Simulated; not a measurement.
**From HSE06 to G0W0: PtS2 (1T monolayer)**

Aim: the quasiparticle gap of PtS2 (1T monolayer), starting from HSE06.

Main program and level: unnamed code; HSE06, then G0W0 on it, plane waves, PAW.

**1. The starting structure**

The cell holds 3 atoms: 1 Pt and 2 S. Its edges and angles: a = 3.538 Å, b = 3.538 Å, c = 28.100 Å, α = 90.0°, β = 90.0°, γ = 120.0°. Vacuum lies along c.

The structure was relaxed with PBEsol. The runs that relaxed it are not among those shown. Spin-orbit coupling is left out unless a step names it. The Coulomb interaction is cut off across the vacuum.

The logs state that the PAW files were generated under PBE.

**2. HSE06 levels on the mesh and at listed points**

HSE06 mixes in a quarter of exact exchange at short range.

This step: DFT, HSE06, plane waves, PAW; PAW set soft_1.

Contents of input.yaml:

```yaml
crystal:
  lattice:
    - [3.5379929514, 0.0, 0.0]
    - [-1.7689964757, 3.0639917743, 0.0]
    - [0.0, 0.0, 28.1]
  atoms:
    - { symbol: Pt, position: [0.0, 0.0, 0.5] }
    - { symbol: S, position: [0.3333333333, 0.6666666667, 0.5432342629] }
    - { symbol: S, position: [0.6666666667, 0.3333333333, 0.4567657371] }
  periodic: [true, true, false]
kpoints:
  mp_grid: { grid: [6, 6, 1] }
  band_path:
    path:
      - [0.0, 0.0, 0.0]
      - [0.5, 0.0, 0.0]
      - [0.3333333333, 0.3333333333, 0.0]
      - [0.1666666667, 0.1666666667, 0.0]
      - [0.25, 0.0, 0.0]
      - [0.2, 0.0, 0.0]
    npoints: 1
hamiltonian:
  xc: hse06
  pseudopotentials: { kind: paw, paw: { folder: soft_1 } }
scf:
  occupations: { method: fixed }
  n_extra_bands: 5
  convergence: { dr2_threshold: 1.0e-10 }
output:
  eigenvalues: true
  write_density: true
  write_potential: true
  elf: true
  volumetric_format: npy
```

Command:

```
dft run input.yaml --threads 8 --pin off --max-ram 17510MiB --backend cpu --events-out ev --progress --plain --runs-dir out
```

Numbers of over 12 decimals in the logs are rounded to 6 here.

The log of the run:

```text
scf.n_extra_bands = 5 over 15 filled bands (N_el = 30.0): the run solves 20 bands
Engine: dft, x86_64-unknown-linux-gnu
Pseudopotentials: kind: paw
Pseudopotential: Pt, paw, valence charge 18, recommended cutoff 420 eV (normal), soft_1/Pt.paw
Pseudopotential: S, paw, valence charge 6, recommended cutoff 420 eV (normal), soft_1/S.paw
Functional definition: HSE06
  parameter a = 0.25
  parameter omega = 0.11/bohr
  exchange = pbe_x - a*pbe_x_sr(omega) + a*exact_x_sr(omega)
  correlation = pbe_c
davidson cushion auto → on  (no smearing: the cushion is to keep the highest requested band from converging to the state above it; pin scf.eigensolver.cushion to override)
Crystal: 3 atoms, lattice volume = 304.615 Å³
Basis set: ecut = 420 eV, 5919 PW (Γ)
Bands: 20, of which v1, the nominal top of the filled ones, is band 15 counted from 1 (14 counted from 0)
Symmetry: 12 space group operations
Space group: P-3m1 (ITA 164), of the structure as read, at distance tolerance 6.7e-5 Å
k-points: 7 of 36
Non-local potential: Pt, projectors of the file, l = 0: 3, l = 1: 2, l = 2: 2, l = 3: 1
Non-local potential: S, projectors of the file, l = 0: 2, l = 1: 2, l = 2: 1
PAW form: soft (Blöchl's): semilocal exchange-correlation on the pseudo side does not see the compensation charge
PAW frozen core: Pt, regenerated for the run's functional, and the local potential with it (the file was generated under x = pbe(κ = 0.804, μ = 0.219515), c = pbe(β = 0.066725))
PAW frozen core: S, regenerated for the run's functional, and the local potential with it (the file was generated under x = pbe(κ = 0.804, μ = 0.219515), c = pbe(β = 0.066725))
PAW one-centre angular grid: Pt, 590 points (default); XC on 64 Gauss nodes
PAW one-centre angular grid: S, 110 points (default); XC on 64 Gauss nodes
Initial density: superposition of atomic densities (neutral atoms: chi_scale 0, normalization atom)
Initial wavefunctions: pseudopotential atomic-orbital guess
Functional: x = pbe(κ = 0.804, μ = 0.219515), c = pbe(β = 0.066725), warm-up for x = pbe(κ = 0.804, μ = 0.219515) + 0.25 (exact − pbe) at short range (hse, ω = 0.207870 Å⁻¹), c = pbe(β = 0.066725); HSE06 as pw.x's `hse` composes it (authors' and Libxc's form: `xc: wpbeh`)
iter 1 solved again at ethr=2.50e-2 eV; its pass at ethr=1.00e-1 eV (dr2=7.49e0 eV) is discarded
SCF iter   1: F=—  HF=-14331.327190 eV  |F-HF|=—  |Δ(HF+E_count)|=         —  Δρ=4.44e-2  dr2=7.42e0  ethr=2.50e-2  ⟨swp⟩=3.1  Hψ=826  notcnv=0
preconditioner: auto → none  [insulator: Δε(μ)=2.003 eV  Ē_g=9.945 eV  n_scr=16 (ndim 8)  ℏωp=10.0 eV  f_vac=0.776]
SCF iter   2: F=—  HF=-14332.440873 eV  |F-HF|=—  |Δ(HF+E_count)|=    1.11e0  Δρ=4.43e-2  dr2=1.21e1  ethr=2.47e-2  ⟨swp⟩=3.9  Hψ=416  notcnv=0  defer=2
iter 3 solved again at ethr=2.01e-3 eV; its pass at ethr=2.47e-2 eV (dr2=6.03e-1 eV) is discarded
SCF iter   3: F=—  HF=-14330.016363 eV  |F-HF|=—  |Δ(HF+E_count)|=    2.42e0  Δρ=1.28e-2  dr2=5.86e-1  ethr=2.01e-3  ⟨swp⟩=4.0  Hψ=671  notcnv=0  defer=4
SCF iter   4: F=—  HF=-14329.946081 eV  |F-HF|=—  |Δ(HF+E_count)|=   7.03e-2  Δρ=4.70e-3  dr2=1.02e-1  ethr=1.95e-3  ⟨swp⟩=3.6  Hψ=376  notcnv=0
SCF iter   5: F=—  HF=-14329.927288 eV  |F-HF|=—  |Δ(HF+E_count)|=   1.88e-2  Δρ=1.67e-3  dr2=1.53e-2  ethr=3.39e-4  ⟨swp⟩=3.7  Hψ=339  notcnv=0  defer=7
SCF iter   6: F=—  HF=-14329.924947 eV  |F-HF|=—  |Δ(HF+E_count)|=   2.34e-3  Δρ=3.06e-4  dr2=5.60e-4  ethr=5.11e-5  ⟨swp⟩=4.3  Hψ=410  notcnv=0
SCF iter   7: F=-14329.924836 eV  HF=-14329.924856 eV  |F-HF|=1.94e-5  |Δ(HF+E_count)|=   9.14e-5  Δρ=7.66e-5  dr2=2.41e-5  ethr=1.87e-6  ⟨swp⟩=4.6  Hψ=415  notcnv=0  defer=2
SCF 1 stopped early in 7 iterations: F = -14329.924836 eV  dr2 = 2.41e-5
  greatest PAW one-centre occupation: 1.000 electrons in one spin orbital (limit 2), on the Pt atom at site 0 (counted from 0), in its partial waves of l = 0
Initial density: handed on by an earlier stage of this run
Initial wavefunctions: those handed on with the density
Functional: x = pbe(κ = 0.804, μ = 0.219515) + 0.25 (exact − pbe) at short range (hse, ω = 0.207870 Å⁻¹), c = pbe(β = 0.066725); HSE06 as pw.x's `hse` composes it (authors' and Libxc's form: `xc: wpbeh`)
Exchange kernel: α = 0.2500, screened, ω = 0.2079 Å⁻¹, Wigner–Seitz truncation, v(0) = 1046.1531 eV·Å³, q-mesh 6×6×1, nearest image of the exchange supercell L = 21.23 Å, pair-density grid 18×18×125, without the augmentation charges, whose exchange is taken in its separable form by FFT convolution over the k-point mesh (sized by the pseudopotential files, 24×24×192 at the most), smooth part of the exact exchange by density-matrix convolution
Frozen-core exchange: fock
SCF iter   1: F=—  HF=-14333.131058 eV  |F-HF|=—  |Δ(HF+E_count)|=         —  Δρ=2.97e-3  dr2=1.51e-2  ethr=8.04e-7  ⟨swp⟩=14.1  Hψ=910  notcnv=1
preconditioner: auto → none  [insulator: Δε(μ)=2.883 eV  Ē_g=11.582 eV  n_scr=16 (ndim 8)  ℏωp=10.0 eV  f_vac=0.780]
[...]
SCF iter   7: F=—  HF=-14333.139229 eV  |F-HF|=—  |Δ(HF+E_count)|=   5.61e-4  Δρ=1.79e-4  dr2=1.12e-4  ethr=1.82e-8  ⟨swp⟩=6.7  Hψ=623  notcnv=0  defer=8
SCF iter   8: F=-14333.139203 eV  HF=-14333.139203 eV  |F-HF|=2.17e-7  |Δ(HF+E_count)|=   2.61e-5  Δρ=1.46e-5  dr2=5.26e-6  ethr=1.82e-8  ⟨swp⟩=4.7  Hψ=483  notcnv=0
SCF 2 stopped early in 8 iterations: F = -14333.139203 eV  dr2 = 5.26e-6
hybrid outer 1: dexx = +1.632e-2 eV, tail = 4.51e-5 eV
Exchange kernel: α = 0.2500, screened, ω = 0.2079 Å⁻¹, Wigner–Seitz truncation, v(0) = 1046.1531 eV·Å³, q-mesh 6×6×1, nearest image of the exchange supercell L = 21.23 Å, pair-density grid 18×18×125, without the augmentation charges, whose exchange is taken in its separable form by FFT convolution over the k-point mesh (sized by the pseudopotential files, 24×24×192 at the most), smooth part of the exact exchange by density-matrix convolution
Frozen-core exchange: fock
SCF iter   1: F=—  HF=-14333.139264 eV  |F-HF|=—  |Δ(HF+E_count)|=         —  Δρ=4.83e-5  dr2=3.81e-6  ethr=7.52e-7  ⟨swp⟩=4.1  Hψ=365  notcnv=0
preconditioner: auto → none  [insulator: Δε(μ)=2.954 eV  Ē_g=11.610 eV  n_scr=16 (ndim 8)  ℏωp=10.0 eV  f_vac=0.781]
iter 2 solved again at ethr=3.35e-10 eV; its pass at ethr=9.94e-9 eV (dr2=1.01e-7 eV) is discarded
SCF iter   2: F=—  HF=-14333.139264 eV  |F-HF|=—  |Δ(HF+E_count)|=   5.37e-7  Δρ=1.18e-5  dr2=2.56e-7  ethr=3.35e-10  ⟨swp⟩=4.3  Hψ=794  notcnv=0  defer=3
SCF iter   3: F=—  HF=-14333.139265 eV  |F-HF|=—  |Δ(HF+E_count)|=   9.55e-7  Δρ=5.45e-6  dr2=8.19e-8  ethr=3.30e-10  ⟨swp⟩=5.1  Hψ=490  notcnv=0  defer=10
SCF iter   4: F=—  HF=-14333.139265 eV  |F-HF|=—  |Δ(HF+E_count)|=   1.92e-8  Δρ=5.76e-7  dr2=7.51e-9  ethr=2.40e-10  ⟨swp⟩=3.0  Hψ=321  notcnv=0  defer=4
SCF iter   5: F=—  HF=-14333.139265 eV  |F-HF|=—  |Δ(HF+E_count)|=   3.40e-8  Δρ=1.33e-6  dr2=4.99e-9  ethr=3.90e-12  ⟨swp⟩=6.1  Hψ=587  notcnv=0  defer=13
SCF iter   6: F=—  HF=-14333.139265 eV  |F-HF|=—  |Δ(HF+E_count)|=   1.24e-9  Δρ=5.82e-8  dr2=2.09e-10  ethr=3.90e-12  ⟨swp⟩=4.0  Hψ=428  notcnv=0  defer=6
SCF iter   7: F=-14333.139265 eV  HF=-14333.139265 eV  |F-HF|=2.55e-11  |Δ(HF+E_count)|=   1.37e-9  Δρ=2.05e-7  dr2=7.19e-11  ethr=1.90e-12 (applied; sched 1.00e-12)  ⟨swp⟩=8.4  Hψ=492  notcnv=0
SCF 3 converged in 7 iterations: F = -14333.139265 eV  dr2 = 7.19e-11
hybrid outer 2: dexx = +1.664e-6 eV, tail = 3.21e-8 eV, Δε = 3.55e-3 eV (about 9.50e-5 eV left of the loop's levels)
NSCF: frozen V_eff on 6 k-points
WARN: The output density's exchange-correlation potential varies sharply where the density is thin. Do not read a vacuum level from v_tot or v_xc, or from such a field of the output density. On a cell that repeats whose density bears no net charge and no dipole along the vacuum's axis use v_es (v_loc + v_h of the components); under efield.dipole_correction with no amplitude use v_es + v_field, which holds any externa [...]
hybrid SCF converged: 2 outer / 15 inner (+7 warm-up), last move |dexx| = 1.66e-6 eV, tail = 3.21e-8 eV
Stability not checked: this state was not tested for a lower state beside it, because the functional holds exact exchange (a hybrid, or Hartree-Fock), whose exchange loop this test does not read (fock_operator; see scf.lower_state_search)
Free energy (F): -14333.139265 eV
Frozen-core exchange: fock
Harris-Foulkes:  -14333.139265 eV  (|F-HF|=2.55e-11)
Internal energy: -14333.139265 eV  (E = F + TS)
E sigma→0 (E₀):  -14333.139265 eV
Fermi energy:    -7.015288 eV
--- Per-component energies (eV) ---
  E_band       = -868.431308
  E_kinetic    = 805.340010
  E_local      = -47231.405487  (includes V_loc(G=0)·N_el)
  E_nonlocal   = 272.434323
  E_hartree    = 23057.726981
  E_xc         = -328.220902
  E_vxc        = -347.637516  (∫ρ·V_xc dr)
  E_exx        = -86.206706  (= α·E_x^exact, valence–valence)
  E_paw        = -10697.944618  (= ΣΔE_a)
  E_vpaw       = -310.204983  (= ΣTr[D̂ρ^β])
  E_aug_tail   = 0.001105  (compensation charges beyond the density's cutoff)
  E_ewald      = 19877.350865
  E_core_change = -2.214837  (= ΣΔE_core)
  E_smearing   = -0.000000  (= −TS)
  E_closure    = -0.000000  (closes the sum)
  Σ components = -14333.139265   (vs F -14333.139265, Δ=-7.28e-12)
--- Band table (eV; the first three rows and the last of 7) ---
  k-point 0: bands = [... 11 lower, -8.1199, -7.6342, -7.1797, -7.1797, -2.7388, -2.7388, -0.6489, -0.4046, ... 1 higher]
  k-point 1: bands = [... 11 lower, -9.0593, -7.2144, -7.2007, -7.1652, -4.0608, -3.0941, -0.0438, 0.0893, ... 1 higher]
  k-point 2: bands = [... 11 lower, -9.5776, -8.3900, -8.0548, -7.5362, -3.9198, -3.1168, -0.1604, 1.3501, ... 1 higher]
  k-point 6: bands = [... 11 lower, -10.3190, -9.4204, -8.0844, -8.0844, -3.8797, -3.8797, 1.3138, 3.1468, ... 1 higher]
  the weakly bound empty levels are not read free of the cell's end (exact_exchange)
```

Elapsed: 25 s, on 8 threads of INTEL XEON PLATINUM 8581C at 2.10GHz (Emerald Rapids), shared host; peak memory 3.7 GiB; 2.7 min of CPU time.

Numbers from this step:

- gap: 2.671 eV
- valence top at: k = (0.167, 0.167, 0.000)
- conduction bottom at: k = (0.250, 0.000, 0.000)
- least direct gap: 2.830 eV
- cell height: 28.1 Å
- thickness between outer atoms: 2.430 Å
- ionisation potential (top face): 7.015 eV
- electron affinity (top face): 4.344 eV
- exact-exchange fraction: 0.25

Over mesh and listed points the gap is 2.671 eV, from k = (0.167, 0.167, 0.000) to k = (0.250, 0.000, 0.000). The least direct gap found is 2.830 eV, at k = (0.250, 0.000, 0.000). On the 6×6×1 mesh alone the same run gives 2.955 eV, so that mesh misses an edge of HSE06: 2.955 − 2.671 = +0.284 eV. The program's warnings for this run: xc potential rough in thin density.

ELF in the ca plane at fractional y = 0.000, with atoms of Pt within 0.2 Å of it. It is the smooth field of the valence electrons, not physical close to the nuclei.

Ten even steps from '0' (0.00) to '9' (0.69), each cell a mean:
```
00000000000000000001357888642000000000000000
00000000000000000012344775443110000000000000
00000000000000001356764344677542100000000000
00000000000000014799986324899985210000000000
00000000000000025899986324899986310000000000
00000000000000013578885334788864100000000000
00000000000000000134554554454321000000000000
00000000000000000001346787532100000000000000
00000000000000000001368888842000000000000000
```
Columns run along c (16.0 Å, from fractional 0.19 to 0.76 of the cell), rows up along a (3.5 Å). Atoms in or near the plane, at fractional coordinates: Pt at (0.50, 0.00).

Valence density in the ca plane at fractional y = 0.000, with atoms of Pt within 0.2 Å of it. It is the smooth field of the valence electrons, not physical close to the nuclei.

Values in units of 1e0 e/Å³, 5 rows by 16 columns, each cell a mean:
```
0.0 0.0 0.0 0.0 0.0 0.0 0.0 0.3 5.3 2.6 0.1 0.0 0.0 0.0 0.0 0.0
0.0 0.0 0.0 0.0 0.0 0.0 0.1 0.3 0.6 0.5 0.2 0.0 0.0 0.0 0.0 0.0
0.0 0.0 0.0 0.0 0.0 0.0 0.1 0.3 0.3 0.3 0.3 0.0 0.0 0.0 0.0 0.0
0.0 0.0 0.0 0.0 0.0 0.0 0.0 0.3 1.2 0.7 0.2 0.0 0.0 0.0 0.0 0.0
0.0 0.0 0.0 0.0 0.0 0.0 0.0 0.4 7.0 3.6 0.1 0.0 0.0 0.0 0.0 0.0
```
Columns run along c (16.0 Å, from fractional 0.19 to 0.76 of the cell), rows up along a (3.5 Å). Atoms in or near the plane, at fractional coordinates: Pt at (0.50, 0.00).

(Continued in part 2 of 2.)

[Paths, hosts, dates, memory and timing lines, banners, echoed tables and standing remarks are left out of the program output.]

[Logs are printed without paths, hosts, clocks, repeated set-up lines and the standing remarks that a program may print on its own settings, such as how far it seeks lower states.]

[Runs of the session that timed out or met a known fault of the program may be left out.]

[Cells called generated may have been cut or substituted from an entry of the Crystallography Open Database or the Materials Project.]

[Hosts, paths, dates, database ids (printed as entryN), source tags and the programs' standing remarks are cut or masked in the printed files.]
